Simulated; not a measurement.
Related calculations, starting from SiC (honeycomb monolayer).

The cell holds 2 atoms: 1 Si and 1 C. Its edges and angles: a = 3.097 Å, b = 3.097 Å, c = 23.200 Å, α = 90.0°, β = 90.0°, γ = 120.0°. Vacuum lies along c.

```xyz
2
Lattice="3.0966 0.0000 0.0000 -1.5483 2.6817 0.0000 0.0000 0.0000 23.2000" Properties=species:S:1:pos:R:3
Si    0.0000    1.7878   11.6000
C     1.5483    0.8939   11.6000
```

The structure was relaxed with PBE. The runs that relaxed it are not among those shown. PAW set soft_2, made with PBE.

G0W0 on PBE, 9×9×1 mesh, default PAW files, bands and screening cutoff raised together. Program: an electronic-structure code.

```
              run  1000 / bands  G0W0 gap (eV)
931 bands, 165 eV         1.074          4.106
508 bands, 110 eV         1.969          4.033
  86 bands, 33 eV         11.63          3.818
```

Question: Fit the values against 1000 / bands by a straight line and predict the withheld run, 238 bands, 66 eV (1000 / bands = 4.202). How good is the prediction?

Least squares: the means are x = 4.89 and y = 3.986 eV; Σ(x − x̄)(y − ȳ) = -1.73 and Σ(x − x̄)² = 68.5, so the slope is -0.02526.

G0W0: 4.109 −0.0253 x eV, with an r.m.s. residual of 0.021 eV. It predicts 4.003 eV; the run gave 3.916 eV, a miss of −0.087 eV, 30 % of the range of the series. The form is too simple for this series.

With all rows in place the slope between neighbours lies between -0.08146 and -0.01327, so the series is no line and its intercept is not to be trusted; the two rows nearest to it give 4.194 eV.

Limits: not at the basis limit; coarse mesh for a sheet.

[Paths, hosts, dates, memory and timing lines, banners, echoed tables and standing remarks are left out of the program output.]

Measured cost of this study's runs, whether or not they are used above (G0W0, PBE, SiC, 2 atoms, k-mesh 9×9×1, cutoff 420 eV, contour deformation), all on 1 × NVIDIA H100 80GB HBM3 (shared by up to 3 runs) with 3 threads of AMD EPYC 7R13 (Zen 3), shared host:

| empty bands | screening cutoff | wall time |
| --- | --- | --- |
| 504 | 110 eV | 23 s |
| 234 | 66 eV | 9.9 s |
| 82 | 33 eV | 13 s |
| 927 | 165 eV | 47 s |

[Logs are printed without paths, hosts, clocks, repeated set-up lines and the standing remarks that a program may print on its own settings, such as how far it seeks lower states.]

[Runs of the session that timed out or met a known fault of the program may be left out.]

[Cells called generated may have been cut or substituted from an entry of the Crystallography Open Database or the Materials Project.]

[Hosts, paths, dates, database ids (printed as entryN), source tags and the programs' standing remarks are cut or masked in the printed files.]
